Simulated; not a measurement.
# Simulated STM of Rh(111)-c(4x2)-Bi surface alloy, part 2 of 2

What would an STM show on Rh(111)-c(4x2)-Bi surface alloy at several biases?

Plane-wave DFT, LDA, built-in PAW (the session's first sound run).

So far, work function, upper face (eV): step 2 (relaxing the slab) 4.62.

### Step 3. Band densities for the images (continued)

Band density in the ca plane at fractional y = 0.500, with atoms of Rh and Bi within 0.2 Å of it.

Ten steps, logarithmic in the rise over the least value, from '0' (0.0 Å⁻³) to '9' (1.3 Å⁻³), each cell a mean:
```
23444322455433455421111122110000000000000000
35677632234322343321111222210000000000000000
46899852122111222211112212210000000000000000
46899852011101111111102212210000000000000000
36788741123212233221111222210000000000000000
24555422344323444421111122110000000000000000
23333223565433456421222221100000000000000000
23444322455433455322454321100000000000000000
35777632234322343224787542100000000000000000
46899852122111221136899753100000000000000000
46899852011101111137999753100000000000000000
36888742123211232125898642100000000000000000
24555432344323454323566432100000000000000000
22333213565433566422333221100000000000000000
```
Columns run along c (16.0 Å, from fractional 0.30 to 0.97 of the cell), rows up along a (5.4 Å). Atoms in or near the plane, at fractional coordinates: Rh at (0.35, 0.25), Rh at (0.35, 0.75), Rh at (0.62, 0.25), Bi at (0.65, 0.75).

By hand: a state at energy E under a flat barrier decays with κ = 0.512 √(barrier in eV) Å⁻¹. For the window at +0.05 V the mean barrier is 4.61 − (+0.03) = 4.58 eV, so κ = 1.10 Å⁻¹ for states at the zone centre; the fit gives 1.21 Å⁻¹. It is larger, as for states with momentum along the surface, which decay faster.

Over the biases and setpoints the corrugation runs from 0.20 to 1.0 Å.

### Step 4. The same run with other settings

A run with a changed input: it repeats the earlier run that gave the images with kpoints.mp_grid.grid from [12, 14, 1] to [3, 4, 1]; its output block differs too.

input.yaml

```yaml
crystal:
  lattice:
    - [5.374011537, 0.0, 0.0]
    - [0.0, 4.6540305113, 0.0]
    - [0.0, 0.0, 23.9777930688]
  atoms:
    - { symbol: Rh, position: [0.0, 0.0, 0.3544946766] }
    - { symbol: Rh, position: [0.25, 0.5, 0.3544946766] }
    - { symbol: Rh, position: [0.5, 0.0, 0.3544946766] }
    - { symbol: Rh, position: [0.75, 0.5, 0.3544946766] }
    - { symbol: Rh, position: [0.0, 0.66666667, 0.4459931317] }
    - { symbol: Rh, position: [0.25, 0.16666667, 0.4459931317] }
    - { symbol: Rh, position: [0.5, 0.66666667, 0.4459931317] }
    - { symbol: Rh, position: [0.75, 0.16666667, 0.4459931317] }
    - { symbol: Rh, position: [-0.0017335505, 0.3318351779, 0.534047006] }
    - { symbol: Rh, position: [0.25, 0.8347986802, 0.5337309264] }
    - { symbol: Rh, position: [0.5017335505, 0.3318351779, 0.534047006] }
    - { symbol: Rh, position: [0.75, 0.8293925204, 0.5350503928] }
    - { symbol: Rh, position: [0.0091207282, 0.0016048844, 0.6226993325] }
    - { symbol: Rh, position: [0.25, 0.5060869332, 0.6233084046] }
    - { symbol: Rh, position: [0.4908792718, 0.0016048844, 0.6226993325] }
    - { symbol: Bi, position: [0.75, 0.503055588, 0.6491646556] }
kpoints:
  mp_grid: { grid: [3, 4, 1] }
hamiltonian:
  xc: lda
scf:
  occupations: { method: fermi_dirac, width: 0.05 }
  convergence: { dr2_threshold: 1.0e-09 }
  n_extra_bands: 31
efield:
  axis: 3
  dipole_correction: true
  ramp_position: 0.97
  ramp_width: 0.06
output:
  band_densities: [{ e_range: [-0.4, 0] }, { e_range: [0, 0.4] }]
  write_potential: true
  write_density: true
  volumetric_format: npy
```

Run with:

```sh
$ dft run input.yaml --threads 4 --pin off --max-ram 6144MiB --backend cpu --events-out ev --progress --plain --runs-dir out
```

Wall time 23 s (4 threads of Arm Neoverse V2, shared host); peak memory 2.2 GiB.

```tsv
quantity	this run	earlier run	difference
work function, upper face (eV)	4.629	4.608	0.021
work function, lower face (eV)	5.485	5.531	-0.047
dipole along the normal (e·Å)	0.1183	0.1276	-0.0093
decay constant at -0.4 V (Å⁻¹)	1.217	1.219	-0.0023
corrugation at -0.4 V, setpoint from 3 Å (Å)	0.5351	0.5021	0.033
decay constant at +0.4 V (Å⁻¹)	1.219	1.207	0.012
corrugation at +0.4 V, setpoint from 3 Å (Å)	0.4727	0.6820	-0.21
```

What moves beyond 0.01 in its unit (for the dipole 0.5 % and 5e-5 e·Å, for corrugations under 0.1 Å a tenth of their size): corrugation at +0.4 V, setpoint from 3 Å (-0.209 Å), dipole along the normal (-0.00934 e·Å), work function, lower face (-0.0468 eV), corrugation at -0.4 V, setpoint from 3 Å (+0.0329 Å) and work function, upper face (+0.0208 eV), among others.

The change shows in the results, which are not taken further.

### Step 5. Varying the input

Another changed input: it repeats the earlier run that gave the images with efield.dipole_correction from true to false, efield.amplitude to 0.1 and efield.ramp_width from 0.06 to 0.04; its output block differs too.

Edit input.yaml of step 4 so:

```diff
@@ -23,3 +23,3 @@
 kpoints:
-  mp_grid: { grid: [3, 4, 1] }
+  mp_grid: { grid: [12, 14, 1] }
 hamiltonian:
@@ -32,5 +32,6 @@
   axis: 3
-  dipole_correction: true
+  dipole_correction: false
   ramp_position: 0.97
-  ramp_width: 0.06
+  ramp_width: 0.04
+  amplitude: 0.1
 output:
```

Run time: 4.1 min. Hardware: 4 threads; peak memory 5.9 GiB; 16 min of CPU time.

```tsv
quantity	this run	earlier run	difference
dipole along the normal (e·Å)	0.4572	0.1276	0.33
decay constant at -0.4 V (Å⁻¹)	1.306	1.219	0.087
corrugation at -0.4 V, setpoint from 3 Å (Å)	0.4867	0.5021	-0.015
decay constant at +0.4 V (Å⁻¹)	1.294	1.207	0.087
corrugation at +0.4 V, setpoint from 3 Å (Å)	0.6592	0.6820	-0.023
```

The applied field differs between the two, so the dipoles differ in any case.

With the dipole correction off, the periodic images add a field of their own to the typed one.

Besides the dipole, what moves beyond 0.01 in its unit (for the dipole 0.5 % and 5e-5 e·Å, for corrugations under 0.1 Å a tenth of their size): decay constant at +0.4 V (+0.0871 Å⁻¹), decay constant at -0.4 V (+0.0866 Å⁻¹), corrugation at +0.4 V, setpoint from 3 Å (-0.0228 Å) and corrugation at -0.4 V, setpoint from 3 Å (-0.0154 Å).

These numbers are not those of the isolated slab.

### Step 6. Summary of results

| Property | Result |
| --- | --- |
| work function | 4.61 eV |
| filled states, sample bias -0.05 V, setpoint the mean density at 3 Å | corrugation 1.0 Å, highest over Bi |
| filled states, sample bias -0.05 V, setpoint the mean density at 5 Å | corrugation 0.62 Å, highest over Bi |
| filled states, sample bias -0.4 V, setpoint the mean density at 3 Å | corrugation 0.50 Å, highest over Bi |
| filled states, sample bias -0.4 V, setpoint the mean density at 5 Å | corrugation 0.22 Å, highest over Bi |
| filled states, sample bias -1.2 V, setpoint the mean density at 3 Å | corrugation 0.43 Å, highest over Bi |
| filled states, sample bias -1.2 V, setpoint the mean density at 5 Å | corrugation 0.20 Å, highest over Bi |
| empty states, sample bias +0.05 V, setpoint the mean density at 3 Å | corrugation 0.64 Å, highest over Bi |
| empty states, sample bias +0.05 V, setpoint the mean density at 5 Å | corrugation 0.30 Å, highest over Bi |
| empty states, sample bias +0.4 V, setpoint the mean density at 3 Å | corrugation 0.68 Å, highest over Bi |
| empty states, sample bias +0.4 V, setpoint the mean density at 5 Å | corrugation 0.33 Å, highest over Bi |
| empty states, sample bias +1.2 V, setpoint the mean density at 3 Å | corrugation 0.53 Å, highest over Bi |
| empty states, sample bias +1.2 V, setpoint the mean density at 5 Å | corrugation 0.20 Å, highest over Bi |

The bright spots lie over Bi in the filled states and over Bi in the empty states, with corrugations from 0.20 to 1.0 Å. Between 3 and 5 Å the density falls as exp(−2κz) with κ from 1.09 to 1.26 Å⁻¹, so the current drops by a factor of 8.8 to 12 per ångström. Windows of 0.1 eV or less hold few states of the mesh, so their images are sensitive to sampling. The Tersoff-Hamann model takes an s-wave tip and leaves out forces between tip and sample. The in-plane cell was held at the value typed in, not relaxed. Spin-orbit coupling is left out, which matters for the bands of elements this heavy.

[Logs are printed without paths, hosts, clocks, repeated set-up lines and the standing remarks that a program may print on its own settings, such as how far it seeks lower states.]

[Hosts, paths, dates, database ids (printed as entryN), source tags and the programs' standing remarks are cut or masked in the printed files.]
